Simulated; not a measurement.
## BAs (model cell, started as NiAs type): phonon inputs changed

Which inputs matter for the phonons of BAs (model cell, started as NiAs type), and which break the run?

Method: DFT PBE, scalar-relativistic, plane waves, PAW; PAW set soft_1.

The structure was built from a prototype and need not be the compound's stable phase.

**1. Set-up**

It takes space group P6_3/mmc (No. 194, hexagonal). Conventional cell: a = 3.267 Å, b = 3.267 Å, c = 5.435 Å, α = 90.00°, β = 90.00°, γ = 120.00°. B has 6 As at 2.32 Å nearest. Nearest to As lie 6 B at 2.32 Å. Farther neighbours are not listed.

**2. Zone-centre response**

The cell comes from relaxations at this level that are not shown. The zone centre comes first: it holds the modes that light can see, as far as symmetry allows. No field response is asked, since the mesh shows no gap.

The input, input.yaml:

```yaml
crystal:
  lattice:
    - [3.2668255796, 0.0, 0.0]
    - [-1.6334127898, 2.8291539417, 0.0]
    - [0.0, 0.0, 5.4348732879]
  atoms:
    - { symbol: B, position: [0.0, 0.0, 0.0] }
    - { symbol: B, position: [0.0, 0.0, 0.5] }
    - { symbol: As, position: [0.3333333333, 0.6666666667, 0.25] }
    - { symbol: As, position: [0.6666666667, 0.3333333333, 0.75] }
kpoints:
  mp_grid: { grid: [15, 15, 8] }
hamiltonian:
  xc: pbe
  pseudopotentials: { kind: paw, paw: { folder: soft_1 } }
scf:
  occupations: { method: methfessel_paxton, width: 0.2 }
output:
  eigenvalues: true
phonons:
  method: dfpt
```

Run with:

```
> dft run input.yaml --threads 4 --pin off --max-ram 10240MiB --backend cpu --events-out ev --progress --plain --runs-dir out
```

Numbers of over 12 decimals in the logs are rounded to 6 here.

Output:

```text
Engine: dft, aarch64-unknown-linux-gnu
Pseudopotentials: kind: paw
Pseudopotential: B, paw, valence charge 3, recommended cutoff 420 eV (normal), soft_1/B.paw
Pseudopotential: As, paw, valence charge 15, recommended cutoff 420 eV (normal), soft_1/As.paw
Functional definition: PBE
  parameter kappa = 0.804
  parameter beta = 0.066725
  exchange = pbe_x(kappa = kappa, mu = beta*pi^2/3)
  correlation = pbe_c(beta = beta)
Crystal: 4 atoms, lattice volume = 50.231 Å³
Basis set: ecut = 420 eV, 1003 PW (Γ), exchange–correlation on 48×48×80 points (8 copies of the dense FFT grid, shifted against one another)
Bands: 22, of which v1, the nominal top of the filled ones, is band 18 counted from 1 (17 counted from 0)
Symmetry: 24 space group operations
k-points: 488 of 1800 (irreducible under 2 space group operations, time reversal used)
Non-local potential: B, projectors of the file, l = 0: 2, l = 1: 2, l = 2: 1
Non-local potential: As, projectors of the file, l = 0: 2, l = 1: 2, l = 2: 3, l = 3: 1
PAW form: soft (Blöchl's): semilocal exchange-correlation on the pseudo side does not see the compensation charge
PAW one-centre angular grid: B, 110 points (default); XC on 64 Gauss nodes
PAW one-centre angular grid: As, 590 points (default); XC on 64 Gauss nodes
Initial density: superposition of atomic densities (chi_scale 0.1, normalization cell, long waves kept (reshape's long-wave potential 0.00 eV rms))
Initial wavefunctions: pseudopotential atomic-orbital guess
Functional: x = pbe(κ = 0.804, μ = 0.219515), c = pbe(β = 0.066725)
SCF iter   1: F=—  HF=-10020.693938 eV  |F-HF|=—  |Δ(HF+E_count)|=         —  Δρ=4.73e-2  dr2=1.68e0  ethr=3.10e-3  ⟨swp⟩=5.0  Hψ=42851  notcnv=0
preconditioner: auto → Kerker (q_TF=auto, 2.581 Å⁻¹)  [metal: Δε(μ)=0.041 eV  Ē_g=9.002 eV  σ=0.200 eV  W_gap=0.17  n_scr=22 (ndim 8)  ℏωp=21.0 eV  f_vac=0.000  D(μ)=1.11/eV (n_scr^D=2)]
SCF iter   2: F=—  HF=-10020.325078 eV  |F-HF|=—  |Δ(HF+E_count)|=   3.69e-1  S|Δr|=    0.00e0  Δρ=2.36e-2  dr2=3.88e-1  ethr=3.10e-3  ⟨swp⟩=2.0  Hψ=16394  notcnv=0  defer=21
SCF iter   3: F=—  HF=-10020.230712 eV  |F-HF|=—  |Δ(HF+E_count)|=   9.44e-2  S|Δr|=    0.00e0  Δρ=6.15e-3  dr2=1.96e-2  ethr=1.08e-3  ⟨swp⟩=2.1  Hψ=16150  notcnv=0  defer=21
SCF iter   4: F=—  HF=-10020.227632 eV  |F-HF|=—  |Δ(HF+E_count)|=   3.08e-3  S|Δr|=    0.00e0  Δρ=2.89e-3  dr2=4.75e-3  ethr=5.45e-5  ⟨swp⟩=2.0  Hψ=19928  notcnv=0  defer=21
SCF iter   5: F=—  HF=-10020.227541 eV  |F-HF|=—  |Δ(HF+E_count)|=   9.07e-5  S|Δr|=    0.00e0  Δρ=7.76e-4  dr2=3.66e-4  ethr=1.32e-5  ⟨swp⟩=2.0  Hψ=19490  notcnv=0  defer=21
SCF iter   6: F=—  HF=-10020.227651 eV  |F-HF|=—  |Δ(HF+E_count)|=   1.10e-4  S|Δr|=    0.00e0  Δρ=1.27e-4  dr2=6.23e-6  ethr=1.02e-6  ⟨swp⟩=2.0  Hψ=14648  notcnv=0  defer=21
SCF iter   7: F=—  HF=-10020.227651 eV  |F-HF|=—  |Δ(HF+E_count)|=   1.13e-7  S|Δr|=    0.00e0  Δρ=2.45e-5  dr2=1.45e-7  ethr=1.73e-8  ⟨swp⟩=2.0  Hψ=19510  notcnv=0  defer=21
SCF iter   8: F=—  HF=-10020.227651 eV  |F-HF|=—  |Δ(HF+E_count)|=   1.53e-7  S|Δr|=    0.00e0  Δρ=2.46e-6  dr2=1.80e-9  ethr=4.02e-10  ⟨swp⟩=2.0  Hψ=14575  notcnv=0  defer=21
SCF iter   9: F=—  HF=-10020.227651 eV  |F-HF|=—  |Δ(HF+E_count)|=  9.22e-10  S|Δr|=    0.00e0  Δρ=4.28e-7  dr2=8.11e-11  ethr=4.99e-12  ⟨swp⟩=2.0  Hψ=19579  notcnv=0  defer=21
SCF iter  10: F=-10020.227651 eV  HF=-10020.227651 eV  |F-HF|=0.00e0  |Δ(HF+E_count)|=  1.09e-11  S|Δr|=    0.00e0  Δρ=8.58e-8  dr2=4.03e-12  ethr=1.00e-12  ⟨swp⟩=5.4  Hψ=49147  notcnv=0
SCF 1 converged in 10 iterations: F = -10020.227651 eV  dr2 = 4.03e-12
  greatest PAW one-centre occupation: 0.999 electrons in one spin orbital (limit 2), on the As atom at site 3 (counted from 0), in its partial waves of l = 2
DFPT response loops at Γ: preconditioner auto → Kerker (q_TF=auto, 2.581 Å⁻¹) (partly filled bands, converged f_vac=0.000); β = 1.00, the filter's whole step (`scf.mixing.beta` (0.50) is not read by the response loops under this deck's `scf.mixing.preconditioner`; to damp them name `kerker` or `kerker_dos`, under which they read `scf.mixing.beta`, and type it under 1.00, their step now; both keys bind the ground state too); Broyden in place of MSR1
SCF converged after 10 iterations
Stability not checked: this state was not tested for a lower state beside it, because cold or Methfessel-Paxton smearing, or corrected tetrahedra, fill the levels in a way that the test cannot read (fill_not_monotonic; see scf.lower_state_search)
Free energy (F): -10020.227651 eV
Harris-Foulkes:  -10020.227651 eV  (|F-HF|=0.00e0)
Internal energy: -10020.228703 eV  (E = F + TS)
E sigma→0 (E₀):  -10020.227914 eV
Entropy (-TS):   0.001053 eV (0.263 meV/atom)
Fermi energy:    12.148763 eV
--- Per-component energies (eV) ---
  E_band       = -385.959151
  E_kinetic    = 282.825600
  E_local      = -3597.161278  (includes V_loc(G=0)·N_el)
  E_nonlocal   = -765.291863
  E_hartree    = 2073.925226
  E_xc         = -204.241800
  E_vxc        = -222.137678  (∫ρ·V_xc dr)
  E_paw        = -4184.301778  (= ΣΔE_a)
  E_vpaw       = -232.044374  (= ΣTr[D̂ρ^β])
  E_aug_tail   = -0.000011  (compensation charges beyond the density's cutoff)
  E_ewald      = -3625.982799
  E_smearing   = 0.001053  (= −TS)
  E_closure    = 0.000000  (closes the sum)
  Σ components = -10020.227651   (vs F -10020.227651, Δ=0.00e0)
--- Band table (eV; the first three rows and the last of 488) ---
  k-point 0: bands = [... 14 lower, 11.4134, 12.2817, 13.4706, 13.4706, 14.2955, 14.6915, 14.6915, 15.5430]
  k-point 1: bands = [... 14 lower, 11.4670, 11.5593, 13.3291, 13.3291, 14.5745, 14.8127, 14.8127, 15.5321]
  k-point 2: bands = [... 14 lower, 11.6255, 11.6255, 12.9985, 12.9985, 14.9149, 15.1115, 15.1115, 15.4948]
  k-point 487: bands = [... 14 lower, 6.2503, 8.1646, 9.1020, 10.1346, 11.3006, 14.7237, 17.0012, 17.5633]
--- Phonons (Γ-DFPT): 4 representative perturbations + reference, on 488 of 1800 k-points (Σ response iterations 13) ---
  k mesh reduced under 2 symmetry operations, with k and −k counted as one. Each operation leaves every solved perturbation unchanged. A smaller set is not used because it would not reduce the number of displacements times k-points to solve
  ASR residual: 2.484e-5 → 0.000e0 eV/Å²; symmetrization residual: 3.882e-6 eV/Å²
  ASR residual per site (eV/Å²): 1.64e-5 1.64e-5 2.48e-5 2.48e-5
  Γ frequencies (cm⁻¹): -277.34 -211.69 -211.69 0.00 0.00 0.00 115.57 115.57 209.68 211.55 211.55 264.92
  non-analytic LO–TO correction: not included (Born effective charges unavailable; polar crystals: no LO–TO splitting at Γ)
```

It took 64 s on 4 threads of Arm Neoverse V1, shared host; peak memory 2 GiB; 4 min of CPU time.

Reading the cycles: dr2 is the Hartree energy of the density residual (eV), the measure of convergence; HF is the Harris–Foulkes estimate of the energy, which meets the free energy F at convergence.

This step gave:

```
volume per atom                                         : 12.56 Å³
gap on the k-mesh                                       : 0 eV
sum-rule residual before enforcement                    : 2.48e-5 eV/Å²
point group                                             : 6/mmm
highest optical mode at the zone centre (no LO-TO term) : 264.9 cm⁻¹
lowest optical zone-centre mode                         : -277.3 cm⁻¹
```

Patterns of degenerate modes are one choice out of their space. The modes at Γ (shares of kinetic energy by element, %) (negative means imaginary):

```tsv
mode	frequency (cm⁻¹)	symmetry	B %	As %
1	-277.3	A2u	87	13
2	-211.7	E2u	100	0
3	-211.7	E2u	100	0
4	0.0	acoustic	13	87
5	0.0	acoustic	13	87
6	0.0	acoustic	13	87
7	115.6	E2g	0	100
8	115.6	E2g	0	100
9	209.7	B1g	0	100
10	211.6	E1u	87	13
11	211.6	E1u	87	13
12	264.9	B2u	100	0
```

Displacements in mode 1 (-277.3 cm⁻¹), the largest set to 1:
```
B1   0.00  0.00  1.00
B2   0.00  0.00  1.00
As3  0.00  0.00 -0.14
As4  0.00  0.00 -0.14
```

Displacements in mode 9 (209.7 cm⁻¹), the largest set to 1:
```
B1   0.00  0.00  0.00
B2   0.00  0.00  0.00
As3  0.00  0.00  1.00
As4  0.00  0.00 -1.00
```

Before it was imposed, the acoustic sum rule was missed by 2.5e-5 eV/Å². Small misses are needed for a sound result but don't prove that mesh and cutoff are converged. The lowest optical mode is imaginary, 277.3i cm⁻¹, so the energy falls along it.

**3. The dispersion**

Stability and thermal properties need the whole zone. Linear response on a 3×3×2 q mesh gives force constants as far as a supercell of that size would.

input.yaml, as its differences from that of step 2:

```diff
@@ -21 +21,9 @@
   method: dfpt
+  qmesh: [3, 3, 2]
+  temperatures: { t_max: 1000, t_step: 50 }
+  qpath:
+    path:
+      - [[0.0, 0.0, 0.0], [0.5, 0.0, 0.0], [0.33333333, 0.33333333, 0.0], [0.0, 0.0, 0.0], [0.0, 0.0, 0.5], [0.5, 0.0, 0.5], [0.33333333, 0.33333333, 0.5], [0.0, 0.0, 0.5]]
+      - [[0.5, 0.0, 0.5], [0.5, 0.0, 0.0]]
+      - [[0.33333333, 0.33333333, 0.5], [0.33333333, 0.33333333, 0.0]]
+    npoints: 10
```

Output:

```text
Warning: phonons: the dynamical matrix that this run interpolates holds no multipole term above the dipole-dipole one, and a site of this crystal is no centre of inversion, so its interpolated transverse optical and acoustic branches and sound speeds can stay off near Gamma, and the density of states and the thermodynamics with them. What a run solves at a wave vector of phonons.qpoints, Gamma apart, where the deck admits one, is free of this, and under fd what a larger phonons.supercell samples
[...]
Crystal: 4 atoms, lattice volume = 50.231 Å³
Basis set: ecut = 420 eV, 1003 PW (Γ), exchange–correlation on 48×48×80 points (8 copies of the dense FFT grid, shifted against one another)
Bands: 22, of which v1, the nominal top of the filled ones, is band 18 counted from 1 (17 counted from 0)
Symmetry: 24 space group operations
k-points: 135 of 1800
[...]
SCF iter   1: F=—  HF=-10020.693946 eV  |F-HF|=—  |Δ(HF+E_count)|=         —  Δρ=4.73e-2  dr2=1.68e0  ethr=3.10e-3  ⟨swp⟩=5.0  Hψ=11777  notcnv=0
[...]
SCF iter  10: F=-10020.227651 eV  HF=-10020.227651 eV  |F-HF|=0.00e0  |Δ(HF+E_count)|=  9.09e-12  S|Δr|=    0.00e0  Δρ=8.59e-8  dr2=4.04e-12  ethr=1.00e-12  ⟨swp⟩=5.5  Hψ=13525  notcnv=0
SCF 1 converged in 10 iterations: F = -10020.227651 eV  dr2 = 4.04e-12
[...]
iter 1 solved again at ethr=1.77e-8 eV; its pass at ethr=3.10e-3 eV (dr2=6.36e-6 eV) is discarded
SCF iter   1: F=—  HF=-10020.227651 eV  |F-HF|=—  |Δ(HF+E_count)|=         —  Δρ=2.41e-7  dr2=1.54e-11  ethr=1.77e-8  ⟨swp⟩=2.9  Hψ=19998  notcnv=0
eigensolver tolerance schedule: the retry pair's looser diagonalisation over-reported the residual by 413185.42 of it (diagonalisation noise at an unbounded share of the residual, at the tolerance the schedule requests for it); recorded, not acted on — ethr = c·dr2/N_el stays at c = 1.0e-1
[...]
SCF iter   2: F=—  HF=-10020.227651 eV  |F-HF|=—  |Δ(HF+E_count)|=   6.40e-8  S|Δr|=    0.00e0  Δρ=9.08e-8  dr2=3.98e-12  ethr=1.00e-12  ⟨swp⟩=2.6  Hψ=13048  notcnv=0
[...]
SCF iter   4: F=-10020.227651 eV  HF=-10020.227651 eV  |F-HF|=1.82e-12  |Δ(HF+E_count)|=  1.82e-12  S|Δr|=    0.00e0  Δρ=3.86e-8  dr2=6.05e-13  ethr=1.00e-12  ⟨swp⟩=2.4  Hψ=6193  notcnv=0
SCF 2 converged in 4 iterations: F = -10020.227651 eV  dr2 = 6.05e-13
phonons: the bands overlap, so this run is a metal and interpolates without the dipole-dipole term. If the crystal is really an insulator or semiconductor, its LO-TO splitting is missing
NSCF: frozen V_eff on 135 k-points
[...]
DFPT response loops at q = (0, 0, 0) (fractional): preconditioner auto → Kerker (q_TF=auto, 2.581 Å⁻¹) (partly filled bands, converged f_vac=0.000); β = 1.00, the filter's whole step (`scf.mixing.beta` (0.50) is not read by the response loops under this deck's `scf.mixing.preconditioner`; to damp them name `kerker` or `kerker_dos`, under which they read `scf.mixing.beta`, and type it under 1.00, their step now; both keys bind the ground state too); Broyden in place of MSR1
[...]
SCF converged after 10 iterations
[...]
Free energy (F): -10020.227651 eV
[...]
Internal energy: -10020.228703 eV  (E = F + TS)
E sigma→0 (E₀):  -10020.227914 eV
Entropy (-TS):   0.001053 eV (0.263 meV/atom)
Fermi energy:    12.148763 eV
[...]
--- Band table (eV; the first three rows and the last of 135) ---
  k-point 0: bands = [... 14 lower, 11.4134, 12.2817, 13.4706, 13.4706, 14.2955, 14.6915, 14.6915, 15.5430]
  k-point 1: bands = [... 14 lower, 11.4670, 11.5593, 13.3291, 13.3291, 14.5745, 14.8127, 14.8127, 15.5321]
  k-point 2: bands = [... 14 lower, 11.6255, 11.6255, 12.9985, 12.9985, 14.9149, 15.1115, 15.1115, 15.4948]
  k-point 134: bands = [... 14 lower, 5.4099, 5.4099, 12.0183, 12.0183, 12.6182, 12.6182, 14.2582, 14.2582]
--- Phonons (Γ-DFPT): 4 representative perturbations + reference (Σ response iterations 12) ---
  ASR residual: 2.311e-5 → 0.000e0 eV/Å²; symmetrization residual: 2.860e-7 eV/Å²
  ASR residual per site (eV/Å²): 1.63e-5 1.63e-5 2.31e-5 2.31e-5
[...]
--- Phonons (arbitrary-q DFPT): 6 irreducible q on the 3×3×2 mesh ---
  q = [0.0000, 0.0000, 0.0000] (star 1, of the zone-centre solve; hermiticity 7.74e-8, symmetrization 2.72e-12): -277.34 -211.69 -211.69 -0.00 -0.00 0.00 115.57 115.57 209.68 211.55 211.55 264.92
  q = [0.0000, 0.0000, -0.5000] (star 1, 4 solved perturbations in 1135 linear systems a pass and spin channel, the states on 488 of 1800 k-point pairs; hermiticity 5.62e-8, symmetrization 8.27e-12): -204.29 -204.29 -65.14 -65.14 -65.14 -65.14 169.03 169.03 169.03 169.03 182.35 182.35
[...]
sum rule: each row above includes the acoustic sum rule's correction from the zone centre's row sums; it moved no ω² by more than (0.64 cm⁻¹)²
  mesh force constants: q→R imaginary residual 0.00e0; ASR residual 2.311e-5 → 0.000e0 eV/Å²; symmetrization residual 2.818e-15 eV/Å²
  interpolated dispersion: 93 rows × 12 modes
  density of states and harmonic sums: on the 24×24×12 q-mesh, interpolated from the force constants of a 3×3×2 supercell (no non-analytic term)
  largest difference from the sums on the solved wave vectors: F 1.08e-1 eV, S 1.49e-4 and C_V 4.13e-5 eV/K
  zero-point energy: 0.123426 eV/cell   skipped modes (ω ≤ 0): 708, of them read as no rigid motion or as one in doubt: 705 (1.522e0 modes/cell left out, lowest -310.13 cm⁻¹)   left out of the sums: 1.27e-1 of the cell's modes: C_V's classical limit lies that fraction below 3 k_B per atom; for a crystal, a wire or a layer, F and S can be off by more, and a phonons.interpolated_qmesh denser along its periods is the remedy for the sampling
```

The job ended after 7.5 min (4 threads; peak memory 2.9 GiB; 29 min of CPU time).

This step gave:

- sum-rule residual before enforcement: 2.31e-5 eV/Å²
- lowest frequency on the path: -310.1 cm⁻¹
- highest frequency on the path or at a solved wavevector: 417.9 cm⁻¹
- lowest mode on the q mesh (acoustic modes at Γ apart): -310.1 cm⁻¹

Frequencies (cm⁻¹) solved at each irreducible wavevector; negative means imaginary. Frequencies by wavevector, by row:

```tsv
q in reciprocal lattice units	star	mode 1	mode 2	mode 3	mode 4	mode 10	mode 11	mode 12
0 0 0	1	-277.3	-211.7	-211.7	0	211.6	211.6	264.9
0 0 -0.5	1	-204.3	-204.3	-65.1	-65.1	169	182.3	182.3
0 0.3333 0	6	-282	71.2	91.3	126.1	285.9	294.8	389.6
0 0.3333 -0.5	6	-142.2	-142.2	65.9	65.9	223.6	304.9	304.9
0.3333 0.3333 0	2	-310.1	97	97	118.4	299.8	309.8	309.8
0.3333 0.3333 -0.5	2	-130.6	-130.6	63.4	63.4	293.8	363.6	363.6
```

Symmetry leaves 6 wavevectors to solve. The lowest mode among them, the acoustic zeros apart, lies at q = (0.333, 0.333, 0) and is imaginary, 310.1i cm⁻¹, so the energy falls along it.

**4. Test: a supercell key**

The change under test: a supercell key. Against the base run the input also has no q mesh and a cap on SCF iterations.

This step: DFT PBE, scalar-relativistic, plane waves, PAW.

input.yaml, the sections that differ from step 3:

```yaml
scf:
  occupations: { method: methfessel_paxton, width: 0.2 }
  max_iter: 100
phonons:
  method: dfpt
  supercell: [2, 2, 2]
# crystal, kpoints, hamiltonian, output: as in step 3
```

Output:

```text
Error: invalid value for `phonons.supercell`: set with method: dfpt — a finite-displacement knob: the key is read under method: fd alone, which displaces atoms in that supercell; dfpt displaces nothing. How far the force constants reach is set under fd by supercell's repeats or qmesh's divisions, and under dfpt by the divisions of qmesh, the mesh of wave vectors that it solves, the costly one; without qmesh dfpt forms no density of states and no thermodynamic sums. Remove supercell
```

Run time: 0.02 s. Hardware: 4 threads; peak memory 0.023 GiB.

The input was rejected at the start.

The program's message: “Error: invalid value for `phonons.supercell`: set with method: dfpt — a finite-displacement knob: the key is read under method: fd alone, which displaces atoms in that supercell; dfpt displaces nothin …”

The fault put into the input: a supercell asked of linear response.

(Part 1 of 2 ends here.)

[Logs are printed without paths, hosts, clocks, repeated set-up lines and the standing remarks that a program may print on its own settings, such as how far it seeks lower states.]

[Hosts, paths, dates, database ids (printed as entryN), source tags and the programs' standing remarks are cut or masked in the printed files.]
